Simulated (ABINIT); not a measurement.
**AlGaP2 (zincblende [001] superlattice) (P-4m2): a self-consistent loop beyond G0W0, cycle by cycle**

Wanted: G0W0 and self-consistent gaps of AlGaP2 (zincblende [001] superlattice) (P-4m2), with the cost of the cycles.

Method: LDA and many-body steps on it, plane waves, in ABINIT 10.8.3.

Most raw output is cut from this account.

The structure was built from a prototype and need not be the compound's stable phase.

## 1. The starting structure

Symmetry: P-4m2, No. 115, tetragonal system. The conventional cell has a = 3.832 Å, b = 3.832 Å, c = 5.405 Å, α = 90.00°, β = 90.00°, γ = 90.00°. Nearest to Ga lie 4 P at 2.34 Å. P has 2 Ga at 2.34 Å and 2 Al at 2.35 Å nearest. Al has 4 P at 2.35 Å nearest. It derives from GaP. Farther neighbours are not listed.

The structure was relaxed with LDA. The structure type comes from a generator and need not be one that this composition takes. The runs that relaxed it are not among those shown.

## 2. Empty states on the mesh, 4×4×4 mesh, 246 bands

This step: ABINIT 10.8.3; DFT, LDA, plane waves, norm-conserving pseudopotentials.

The sums over transitions need many empty states on a uniform mesh; this step solves for them.

run.abi

```
acell 3*1.0 Angstrom
rprim 
  3.831797478269 -0.000000000000 -0.000000000000
  -0.000000000000 3.831797478269 0.000000000000
  -0.000000000000 0.000000000000 5.404841216857
ntypat 3
znucl 31 15 13
natom 4
typat 1 2 3 2
xred 
  0.000000000000 0.000000000000 0.125000000000
  0.500000000000 0.000000000000 0.374249172141
  0.500000000000 0.500000000000 0.625000000000
  0.000000000000 0.500000000000 0.875750827859
pp_dirpath "pseudos"
pseudos "Ga.upf, P.upf, Al.upf"
ecut 45
ngkpt 4 4 4
nshiftk 1
shiftk 0 0 0
kptopt 1
chksymbreak 0
iscf -2
irdden 1
istwfk *1
nband 246
nbdbuf 22
tolwfr 1e-09
nstep 60
prtvol 0
indata_prefix "in"
outdata_prefix "out"
tmpdata_prefix "tmp"
```

The run is started by

```console
$ OMP_NUM_THREADS=1 mpirun -n 4 abinit run.abi > log
```

Wall time 6.7 min (4 MPI ranks of Arm Neoverse V2, shared host); peak memory 0.91 GiB.

This step gave:

```yaml
gap: 1.440 eV
k_of_the_valence_top: 0, 0, 0
k_of_the_conduction_bottom: 0.5, 0.5, 0
least_direct_gap: 1.496 eV
k_points_computed: 18
lowest_point_of_the_top_converged_band_above_the_valence_top: 95.9449 eV
```

On this mesh the gap is 1.440 eV.

The density comes from a self-consistent run that is not shown.

## 3. Screening, 4×4×4 mesh, 224 bands, screening to 163.3 eV

The RPA dielectric matrix is built and inverted for each q.

This step: RPA screening on LDA, plane waves, norm-conserving pseudopotentials.

Edit run.abi of step 2 so:

```diff
@@ -22,10 +22,11 @@
 chksymbreak 0
-iscf -2
-irdden 1
 istwfk *1
-nband 246
-nbdbuf 22
-tolwfr 1e-09
-nstep 60
-prtvol 0
+occopt 1
+irdwfk 1
+optdriver 3
+nband 224
+ecuteps 6
+inclvkb 2
+awtr 1
+symchi 1
 indata_prefix "in"
```

It took 11 min on 4 MPI ranks; peak memory 5.8 GiB.

This step gave:

| Quantity | Value |
| --- | --- |
| ε∞ with local fields, on this mesh, along the program's q direction | 11.08 |
| the same without local fields | 12.39 |
| plasma frequency | 24.31 eV |
| plane waves in the screening matrix | 359 |

Local fields lower ε∞ by 11 %. On a Γ-centred mesh this coarse the value itself is usually too large, while a short band sum pulls it down.

## 4. G0W0

The self-energy is evaluated for the states that the input lists, and the levels follow from it, in one-shot runs by the linearised quasiparticle equation.

This step: G0W0 on LDA, plane waves, norm-conserving pseudopotentials.

Edit run.abi of step 3 so:

```diff
@@ -25,8 +25,17 @@
 irdwfk 1
-optdriver 3
+optdriver 4
 nband 224
+gwcalctyp 0
+ecutsigx 45
+symsigma 1
+nkptgw 2
+kptgw 
+  0.0000000000 0.0000000000 0.0000000000
+  0.5000000000 0.5000000000 0.0000000000
+bdgw 
+  16 19
+  15 19
 ecuteps 6
-inclvkb 2
-awtr 1
-symchi 1
+irdscr 1
+ppmodel 1
 indata_prefix "in"
```

Wall time 54 s (4 MPI ranks); peak memory 5.2 GiB; 3.6 min of CPU time.

Numbers from this step:

| Quantity | Value |
| --- | --- |
| G0W0 gap on the points computed | 2.329 eV |
| starting gap on the mesh | 1.440 eV |
| k of the valence top | 0, 0, 0 |
| k of the conduction bottom | 0.5, 0.5, 0 |
| Z at the valence top | 0.773 |
| Z at the conduction bottom | 0.801 |
| least direct G0W0 gap on the computed points | 2.374 eV |

The gap on the mesh goes from 1.44 eV to 2.33 eV, a correction of +0.89 eV.

## 5. evGW0, cycle 1

This step: evGW0 on LDA, plane waves, norm-conserving pseudopotentials.

Edit run.abi of step 4 so:

```diff
@@ -27,12 +27,44 @@
 nband 224
-gwcalctyp 0
+gwcalctyp 10
 ecutsigx 45
 symsigma 1
-nkptgw 2
+nkptgw 18
 kptgw 
   0.0000000000 0.0000000000 0.0000000000
+  0.2500000000 0.0000000000 0.0000000000
+  0.5000000000 0.0000000000 0.0000000000
+  0.2500000000 0.2500000000 0.0000000000
+  0.5000000000 0.2500000000 0.0000000000
   0.5000000000 0.5000000000 0.0000000000
+  0.0000000000 0.0000000000 0.2500000000
+  0.2500000000 0.0000000000 0.2500000000
+  0.5000000000 0.0000000000 0.2500000000
+  0.2500000000 0.2500000000 0.2500000000
+  0.5000000000 0.2500000000 0.2500000000
+  0.5000000000 0.5000000000 0.2500000000
+  0.0000000000 0.0000000000 0.5000000000
+  0.2500000000 0.0000000000 0.5000000000
+  0.5000000000 0.0000000000 0.5000000000
+  0.2500000000 0.2500000000 0.5000000000
+  0.5000000000 0.2500000000 0.5000000000
+  0.5000000000 0.5000000000 0.5000000000
 bdgw 
-  16 19
-  15 19
+  12 21
+  12 21
+  12 21
+  12 21
+  12 21
+  12 21
+  12 21
+  12 21
+  12 21
+  12 21
+  12 21
+  12 21
+  12 21
+  12 21
+  12 21
+  12 21
+  12 21
+  12 21
 ecuteps 6
```

Wall time 28 min (4 MPI ranks); peak memory 5.9 GiB.

Numbers from this step:

| Quantity | Value |
| --- | --- |
| quasiparticle gap on the mesh | 2.553 eV |
| gap of the density functional on the mesh | 1.440 eV |
| k of the valence top | 0, 0, 0 |
| k of the conduction bottom | 0.5, 0.5, 0 |
| Z at the valence top | 0.773 |
| Z at the conduction bottom | 0.801 |
| least direct quasiparticle gap on the computed points | 2.597 eV |

Against G0W0 in ABINIT (4×4×4 mesh, 224 bands, screening to 163.3 eV, Godby-Needs plasmon pole), the gap moves by +0.224 eV. This first cycle still uses the starting levels; it takes the full correction, at all points of the mesh, and its linearised value is 2.319 eV.

## 6. evGW0, cycle 2

The corrected levels of the last cycle go back in.

Edit run.abi of step 5 so:

```diff
@@ -72,2 +72,3 @@
 ppmodel 1
+irdqps 1
 indata_prefix "in"
```

Wall time 28 min (4 MPI ranks); peak memory 5.9 GiB.

This step gave:

```yaml
quasiparticle_gap_on_the_mesh: 2.412 eV
gap_of_the_density_functional_on_the_mesh: 1.440 eV
k_of_the_valence_top: 0, 0, 0
k_of_the_conduction_bottom: 0.5, 0.5, 0
least_direct_quasiparticle_gap_on_the_computed_points: 2.458 eV
```

Against the cycle before, the gap moves by −0.141 eV.

## 7. evGW0, cycle 3

run.abi is that of step 6.

Wall time 28 min (4 MPI ranks); peak memory 5.9 GiB; 1.8 h of CPU time.

This step gave:

```
quasiparticle gap on the mesh                         : 2.43 eV
gap of the density functional on the mesh             : 1.440 eV
k of the valence top                                  : 0, 0, 0
k of the conduction bottom                            : 0.5, 0.5, 0
least direct quasiparticle gap on the computed points : 2.476 eV
```

Against the cycle before, the gap moves by +0.018 eV.

## 8. Side by side

Times are wall times on 4 MPI ranks of Arm Neoverse V2, shared host, good to a factor of about two. A run's time includes the screening step that it read.

```
           run   mesh  bands  screening cutoff (eV)  DFT gap (eV)  gap on the mesh (eV)  direct (eV)  ε∞ used    time
          G0W0  4×4×4    224                  163.3         1.440                 2.329        2.374    11.08  12 min
evGW0, cycle 1  4×4×4    224                  163.3         1.440                 2.553        2.597    11.08  39 min
evGW0, cycle 2  4×4×4    224                  163.3         1.440                 2.412        2.458    11.08  39 min
evGW0, cycle 3  4×4×4    224                  163.3         1.440                 2.430        2.476    11.08  39 min
```

## 9. What came out

```yaml
g0w0: 2.329 eV
evgw0_cycle_1: 2.553 eV
evgw0_cycle_2: 2.412 eV
evgw0_cycle_3: 2.430 eV
known_limits: not at the basis limit; no spin-orbit coupling; coarse k mesh
```

In words: Only the bands that the input lists are updated; the others, empty or deep, keep the functional's energies or take a rigid shift. evGW0 ends at 2.43 eV, +0.10 eV from G0W0, after 3 cycles that took 83 min beside the first screening; the last moved the gap by 0.018 eV. The first cycle of evGW0 takes the full correction, without the factor Z, so it overshoots the one-shot value. Bands and cutoff are finite, so the gap is not at the basis limit. The miss can reach some tenths of an eV and take either sign; the mesh is an error of its own. The 4×4×4 mesh is coarse for this cell, which bears on the long-range parts of exchange and screening. The many-body steps are scalar-relativistic: spin-orbit coupling is not in them.

[Paths, hosts, dates, memory and timing lines, banners, echoed tables and standing remarks are left out of the program output.]

[Logs are printed without paths, hosts, clocks, repeated set-up lines and the standing remarks that a program may print on its own settings, such as how far it seeks lower states.]

[Runs of the session that timed out or met a known fault of the program may be left out.]

[Hosts, paths, dates, database ids (printed as entryN), source tags and the programs' standing remarks are cut or masked in the printed files.]

[G0W0 gaps are taken among the corrected bands and points alone; a level outside them can change the order at an edge.]

[Where the unnamed code stands beside ABINIT at settings called matched, ABINIT's density can come from a denser mesh and the files from another edition; pairs whose starting gaps differed by over 0.03 eV were left out, so agreement reads better than it is.]
